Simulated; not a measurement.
# Changing one interface of CoSi2/GaP/NiSi2, part 3 of 7

Aim: how does a layer inserted at one face change the conductance of CoSi2/GaP/NiSi2? The lower electrode is CoSi2 fluorite(111) turned by 180 degrees (type B), the upper one NiSi2 fluorite(111); the barrier is GaP zinc blende(111) (whole bilayers). In the first transport cell, after relaxation, the nearest pair of electrode and barrier is Si–P at 2.30 Å, along the normal, at the lower face and Si–Ga at 2.47 Å, along the normal, at the upper one. Added layers are forced onto the same net, whatever their own spacing. All share a net of side 3.843 Å, which strains the lower electrode by +1.4 %, the upper one by +0.1 % and the barrier by -1.4 %, against typed lattice constants near PBE's. The first steps treat the bulk electrodes alone.

PBE DFT, plane waves, PAW files (the session's first sound run).

So far. Step 4 (Relaxation, 14 atoms): The largest force component on a free atom ends at 0.0043 eV/Å. The work functions of the outer faces are 5.41 and 5.12 eV.

## 5. Transmission over a wide range of energy, inserted clean, atomic planes in the barrier 6

This step: PBE DFT, plane waves, PAW files; ballistic transmission by layer matching between semi-infinite leads.

System of this step: CoSi2/GaP/NiSi2. The cell holds 57 atoms: 9 Co, 34 Si, 3 P, 3 Ga and 8 Ni. Its edges and angles: a = 3.843 Å, b = 3.843 Å, c = 76.646 Å, α = 90.0°, β = 90.0°, γ = 120.0°. Regions: left electrode, 26 atoms (9 Co and 17 Si); barrier, 6 atoms (3 P and 3 Ga); right electrode, 25 atoms (17 Si and 8 Ni). Vacuum lies along c.

The relaxed core is set between ideal electrode layers (this cell holds 6 atomic planes between the electrodes; where that differs from the relaxed slab, whole periods were copied in or cut out without a new relaxation), which the solver continues as semi-infinite leads. A wide energy window on a coarse mesh (12×12) shows where the Fermi level lies against the barrier's bands; the projected density of states shows how far the metals' states reach in.

The input, input.yaml:

```yaml
crystal:
  lattice:
    - [3.843, 0.0, 0.0]
    - [-1.9215, 3.3281356267, 0.0]
    - [0.0, 0.0, 76.645528094]
  atoms:
    - { symbol: Co, position: [0.33333333, 0.66666667, 0.0913295293] }
    - { symbol: Si, position: [0.0, 0.0, 0.1010485842] }
    - { symbol: Si, position: [0.33333333, 0.66666667, 0.1215878504] }
    - { symbol: Co, position: [0.0, 0.0, 0.1313069054] }
    - { symbol: Si, position: [0.66666667, 0.33333333, 0.1410259604] }
    - { symbol: Si, position: [0.0, 0.0, 0.1615652266] }
    - { symbol: Co, position: [0.66666667, 0.33333333, 0.1712842816] }
    - { symbol: Si, position: [0.33333333, 0.66666667, 0.1810033366] }
    - { symbol: Si, position: [0.66666667, 0.33333333, 0.2015426028] }
    - { symbol: Co, position: [0.33333333, 0.66666667, 0.2112616578] }
    - { symbol: Si, position: [0.0, 0.0, 0.2209807128] }
    - { symbol: Si, position: [0.33333333, 0.66666667, 0.241519979] }
    - { symbol: Co, position: [0.0, 0.0, 0.251239034] }
    - { symbol: Si, position: [0.66666667, 0.33333333, 0.260958089] }
    - { symbol: Si, position: [0.0, 0.0, 0.2814973552] }
    - { symbol: Co, position: [0.66666667, 0.33333333, 0.2912164102] }
    - { symbol: Si, position: [0.33333333, 0.66666667, 0.3009354652] }
    - { symbol: Si, position: [0.66666667, 0.33333333, 0.3214747314] }
    - { symbol: Co, position: [0.33333333, 0.66666667, 0.3311937864] }
    - { symbol: Si, position: [0.0, 0.0, 0.3409128414] }
    - { symbol: Si, position: [0.33333333, 0.66666667, 0.3614521076] }
    - { symbol: Co, position: [0.0, 0.0, 0.3711711626] }
    - { symbol: Si, position: [0.66666667, 0.33333333, 0.3808902176] }
    - { symbol: Si, position: [0.0, 0.0, 0.4014294837] }
    - { symbol: Co, position: [0.66666667, 0.33333333, 0.4111485387] }
    - { symbol: Si, position: [0.33333333, 0.66666667, 0.422523824] }
    - { symbol: P, position: [0.33333333, 0.66666667, 0.4525278368] }
    - { symbol: Ga, position: [0.66666667, 0.33333333, 0.4632797214] }
    - { symbol: P, position: [0.66666667, 0.33333333, 0.4943531393] }
    - { symbol: Ga, position: [0.0, 0.0, 0.5050075734] }
    - { symbol: P, position: [0.0, 0.0, 0.5361086788] }
    - { symbol: Ga, position: [0.33333333, 0.66666667, 0.5467254376] }
    - { symbol: Si, position: [0.33333333, 0.66666667, 0.5789644504] }
    - { symbol: Ni, position: [0.66666667, 0.33333333, 0.5891642917] }
    - { symbol: Si, position: [0.0, 0.0, 0.599591183] }
    - { symbol: Si, position: [0.66666667, 0.33333333, 0.6199790342] }
    - { symbol: Ni, position: [0.0, 0.0, 0.6304059255] }
    - { symbol: Si, position: [0.33333333, 0.66666667, 0.6408328168] }
    - { symbol: Si, position: [0.0, 0.0, 0.661220668] }
    - { symbol: Ni, position: [0.33333333, 0.66666667, 0.6716475593] }
    - { symbol: Si, position: [0.66666667, 0.33333333, 0.6820744505] }
    - { symbol: Si, position: [0.33333333, 0.66666667, 0.7024623018] }
    - { symbol: Ni, position: [0.66666667, 0.33333333, 0.7128891931] }
    - { symbol: Si, position: [0.0, 0.0, 0.7233160843] }
    - { symbol: Si, position: [0.66666667, 0.33333333, 0.7437039356] }
    - { symbol: Ni, position: [0.0, 0.0, 0.7541308269] }
    - { symbol: Si, position: [0.33333333, 0.66666667, 0.7645577181] }
    - { symbol: Si, position: [0.0, 0.0, 0.7849455694] }
    - { symbol: Ni, position: [0.33333333, 0.66666667, 0.7953724606] }
    - { symbol: Si, position: [0.66666667, 0.33333333, 0.8057993519] }
    - { symbol: Si, position: [0.33333333, 0.66666667, 0.8261872032] }
    - { symbol: Ni, position: [0.66666667, 0.33333333, 0.8366140944] }
    - { symbol: Si, position: [0.0, 0.0, 0.8470409857] }
    - { symbol: Si, position: [0.66666667, 0.33333333, 0.867428837] }
    - { symbol: Ni, position: [0.0, 0.0, 0.8778557282] }
    - { symbol: Si, position: [0.33333333, 0.66666667, 0.8882826195] }
    - { symbol: Si, position: [0.0, 0.0, 0.9086704707] }
kpoints:
  mp_grid: { grid: [8, 8, 1] }
scf:
  occupations: { method: fermi_dirac, width: 0.1 }
  max_iter: 150
hamiltonian:
  xc: pbe
output:
  transmission:
    kmesh: [12, 12]
    e_range: [-4, 2]
    de: 0.1
    leads: [[11, 14], [43, 46]]
  dos: { projected: true, e_range: [-6, 5], de: 0.05 }
  write_potential: true
  write_density: true
  volumetric_format: npy
```

Run with:

```sh
dft run input.yaml --threads 8 --pin off --max-ram 24576MiB --backend cpu --events-out ev --progress --plain --runs-dir out
```

Numbers of over 12 decimals in the logs are rounded to 6 here.

What it wrote:

```text
[...]
Crystal: 57 atoms, lattice volume = 980.298 Å³
Basis set: ecut = 420 eV, 19073 PW (Γ)
Bands: 301, of which v1, the nominal top of the filled ones, is band 244 counted from 1 (243 counted from 0)
Symmetry: 6 space group operations
[...]
k-points: 10 of 64 (time reversal used)
[...]
SCF iter   1: F=—  HF=-128105.769392 eV  |F-HF|=—  |Δ(HF+E_count)|=         —  Δρ=1.22e-2  dr2=8.44e1  ethr=1.77e-3  ⟨swp⟩=8.7  Hψ=15630  notcnv=0  defer=117
[...]
SCF iter  12: F=-128105.471080 eV  HF=-128105.471080 eV  |F-HF|=2.01e-8  |Δ(HF+E_count)|=   2.96e-7  Δρ=2.00e-6  dr2=6.52e-8  ethr=2.05e-11  ⟨swp⟩=17.2  Hψ=14369  notcnv=0
SCF 1 converged in 12 iterations: F = -128105.471080 eV  dr2 = 6.52e-8
[...]
transmission: 148 of 1425 steps passed
transmission: 285 of 1425 steps passed
[...]
transmission: 1425 of 1425 steps passed
WARN: The output density's exchange-correlation potential varies sharply where the density is thin. Do not read a vacuum level from v_tot or v_xc, or from such a field of the output density. On a cell that repeats whose density bears no net charge and no dipole along the vacuum's axis use v_es (v_loc + v_h of the components); under efield.dipole_correction with no amplitude use v_es + v_field, which holds any externa [...]
SCF converged after 12 iterations
Free energy (F): -128105.471080 eV
[...]
Internal energy: -128104.805393 eV  (E = F + TS)
E sigma→0 (E₀):  -128105.138236 eV
Entropy (-TS):   -0.665687 eV (-11.679 meV/atom)
Fermi energy:    8.816918 eV
[...]
--- Band table (eV; the first three rows and the last of 10) ---
  k-point 0: bands = [... 240 lower, 10.0381, 10.0790, 10.2261, 10.2749, 10.2749, 10.2917, 10.4342, 10.4523, ... 53 higher]
  k-point 1: bands = [... 240 lower, 9.6593, 9.6948, 9.7841, 9.7931, 9.8432, 9.9365, 9.9679, 10.1162, ... 53 higher]
  k-point 2: bands = [... 240 lower, 8.9014, 8.9090, 8.9709, 8.9785, 9.1181, 9.3116, 9.3276, 9.4430, ... 53 higher]
  k-point 9: bands = [... 240 lower, 7.9974, 8.1424, 8.2300, 8.2651, 8.3272, 8.3432, 8.3758, 8.4441, ... 53 higher]
--- Transmission ---
  basis      : 109 plane waves across, 75 finite elements along
  points     : 19, standing for a mesh of 12 x 12
  energies   : 61 from -4.000000 to 2.000000 eV about the Fermi level, 0.100000 eV apart; the leads are filled to 0.000000 eV, and channels, transmission and decay are at 0.000000 eV
  crystal 0  : Si2Co1, at the sites [11, 14], period 3.0641 Å, over 25.53 Å; its Hamiltonian steps by up to 8.4 meV
    offset         : up to 0.0000 Å between an atom of the period and one for which it stands
    channels       : 1.270833e0 a spin
    conductance    : none, the energies end too early or step too widely for 300 K: set another output.transmission.e_range or a lower de, or, where they end at an eighth of basis.ecutwfc, a higher one
    slowest decay  : 0.1090 /Å at (0.4167, 0.0833)
  crystal 1  : Si2Ni1, at the sites [43, 46], period 3.1610 Å, over 25.29 Å; its Hamiltonian steps by up to 10.7 meV
[...]
channels       : 1.159722e0 a spin
[...]
slowest decay  : 0.0804 /Å at (0.2500, 0.1667)
  junction   : crystal 0 to crystal 1, 20.79 to 56.22 Å
    transmission   : 5.691914e-2 a spin
[...]
```

Run time: 4.1 min. Hardware: 8 threads of Arm Neoverse V2, shared host; peak memory 11 GiB; 30 min of CPU time.

Numbers from this step:

```yaml
free_energy: -128105.4711 eV
fermi_energy: 8.817 eV
level_to_which_the_leads_are_filled: 0 eV from the Fermi level
transmission_at_the_fermi_level_a_spin_zone_mean: 0.05692
channels_of_the_lower_lead: 1.271
channels_of_the_upper_lead: 1.160
potential_step_in_the_lower_lead: 8.4 meV
potential_step_in_the_upper_lead: 10.7 meV
```

One spin. Transmission, zone mean against energy, zero at the Fermi level:

energy (eV), transmission, zone mean and a bar:
```
    -4.00      0.220 ###############
    -3.80      0.335 #######################
    -3.60      0.297 #####################
    -3.50      0.361 #########################
    -3.40      0.292 ####################
    -3.20      0.391 ###########################
    -3.00      0.287 ####################
    -2.90      0.375 ##########################
    -2.80      0.369 ##########################
    -2.60      0.280 ###################
    -2.30      0.361 #########################
    -2.10      0.298 #####################
    -1.90      0.427 ##############################
    -1.70      0.322 ######################
    -1.50      0.196 #############
    -1.30      0.160 ###########
    -1.10      0.032 ##
    -0.90      0.076 #####
    -0.70      0.039 ##
    -0.50      0.047 ###
    -0.30      0.031 ##
    -0.10      0.056 ###
     0.00      0.057 ###
     0.10      0.041 ##
     0.30      0.040 ##
     0.60      0.033 ##
     0.80      0.010 
     1.00      0.036 ##
     1.20      0.049 ###
     1.40      0.036 ##
     1.60      0.073 #####
     1.80      0.066 ####
     2.00      0.199 ##############
```

One spin. The open channels, zone mean by energy, zero at the Fermi level:

```
energy (eV)  lower lead  upper lead
      -4.00         2.5        1.52
      -3.80        2.03        1.31
      -3.70        2.18        1.06
      -3.50        1.88        1.55
      -3.40        1.52        1.74
      -3.20        1.40        2.29
      -3.00        1.52        1.07
      -2.90        1.52        1.34
      -2.70        1.35        1.42
      -2.50        1.23        1.67
      -2.40        1.19        1.67
      -2.20        1.40        1.76
      -2.10        1.42        1.80
      -1.90        1.43        1.84
      -1.70        1.75        1.84
      -1.60        1.94        1.72
      -1.40        1.28        1.49
      -1.20        1.63        1.40
      -1.10        1.67        1.19
      -0.90        1.63        1.02
      -0.80        1.76        1.02
      -0.60        1.94       0.854
      -0.40        1.83       0.681
      -0.30        1.62       0.701
      -0.10        1.35        1.12
       0.00        1.27        1.16
       0.10        1.27        1.12
       0.20        1.15        1.16
       0.40       0.979        1.37
       0.50       0.979        1.58
       0.70       0.861        1.76
       0.90       0.639        1.92
       1.00       0.597        2.01
       1.20       0.597        1.92
       1.40       0.514        1.55
       1.50       0.611        1.40
       1.70       0.840       0.688
       1.80       0.924       0.674
       2.00        1.34        1.33
```

Transmission over k1 and k2. At 0.0000 eV from the Fermi level.

Ten even steps from '0' (0.000) to '9' (0.462):
```
000000000000
003000300000
000011000000
000137310000
000179971000
003039093030
000017997100
000001373100
000000011000
000000300030
000000000000
000000000000
```
Columns: k1 (b1) from -0.5 to 0.417; rows upwards: k2 (b2) from -0.5 to 0.417.

Open channels of the lower lead over k1 and k2. At 0.0000 eV from the Fermi level.

Ten even steps from '_' (0.00) to '@' (3.00):
```
__------------__________
----****--****----______
----************----____
------**@@@@@@**------__
__--****@@@@@@@@****--__
__--****@@@@@@@@@@****--
____--****@@@@@@@@****--
--__------**@@@@@@**----
--____----************--
--______----****--****--
____________------------
____------______------__
```
Columns: k1 (b1) from -0.5 to 0.417; rows upwards: k2 (b2) from -0.5 to 0.417.

Open channels of the upper lead over k1 and k2. At 0.0000 eV from the Fermi level.

Values, 12 rows by 12 columns:
```
1.00 1.00 1.00 0.00 0.00 1.00 1.00 1.00 1.00 0.00 0.00 1.00
1.00 1.00 1.00 2.00 1.00 2.00 1.00 1.00 1.00 0.00 0.00 0.00
0.00 0.00 2.00 3.00 2.00 2.00 3.00 2.00 0.00 0.00 0.00 0.00
1.00 0.00 1.00 2.00 3.00 1.00 3.00 2.00 1.00 0.00 1.00 1.00
1.00 1.00 2.00 2.00 1.00 2.00 2.00 1.00 2.00 2.00 1.00 1.00
1.00 1.00 1.00 3.00 3.00 2.00 2.00 2.00 3.00 3.00 1.00 1.00
1.00 1.00 1.00 2.00 2.00 1.00 2.00 2.00 1.00 2.00 2.00 1.00
1.00 1.00 1.00 0.00 1.00 2.00 3.00 1.00 3.00 2.00 1.00 0.00
0.00 0.00 0.00 0.00 0.00 2.00 3.00 2.00 2.00 3.00 2.00 0.00
1.00 0.00 0.00 0.00 1.00 1.00 1.00 2.00 1.00 2.00 1.00 1.00
1.00 1.00 0.00 0.00 1.00 1.00 1.00 1.00 0.00 0.00 1.00 1.00
1.00 1.00 1.00 0.00 1.00 1.00 1.00 1.00 1.00 0.00 1.00 1.00
```
Columns: k1 (b1) from -0.5 to 0.417; rows upwards: k2 (b2) from -0.5 to 0.417.

Projected DOS an atom over height of the atomic layer and energy from the Fermi level. Layers: Co Si Si Co Si Si Co Si Si Co Si Si Co Si Si Co Si Si Co Si Si Co Si Si Co Si P Ga P Ga P Ga Si Ni Si Si Ni Si Si Ni Si Si Ni Si Si Ni Si Si Ni Si Si Ni Si Si Ni Si Si; projections on atoms miss part of the total, and the computed bands can run out at the top of the range; a column is the mean of 4 neighbouring layers, the last of those left over.

Ten even steps from '0' (0.05 states/eV) to '9' (2.88 states/eV), each cell a mean:
```
000000000000000
011011111000001
011111111011112
110000111111012
110001111111112
211111211111112
111110000000012
000000001111112
100000000111111
100000000000101
311111101000001
622321200000001
722523411000113
544744322111122
222321224222221
311211224422421
211212222955941
233333211422420
111111102322320
011111001433420
000000001222210
000000000111100
```
Columns: height of the atomic layer (Å) from 8.53 to 69.7 (not evenly spaced); rows upwards: energy from the Fermi level (eV) from -6 to 5.

At the Fermi level the transmission is 0.057, as a zone mean for one spin on this coarse mesh. At the Fermi level the layers of this cell's barrier hold from 0.051 to 0.16 states an eV and atom: none is empty there, through tails of the electrodes' states or through bands of its own. In the worse lead the potential repeats within 11 meV, which the program lets pass.

(Part 3 of 7 ends here.)

[Logs are printed without paths, hosts, clocks, repeated set-up lines and the standing remarks that a program may print on its own settings, such as how far it seeks lower states.]

[Hosts, paths, dates, database ids (printed as entryN), source tags and the programs' standing remarks are cut or masked in the printed files.]
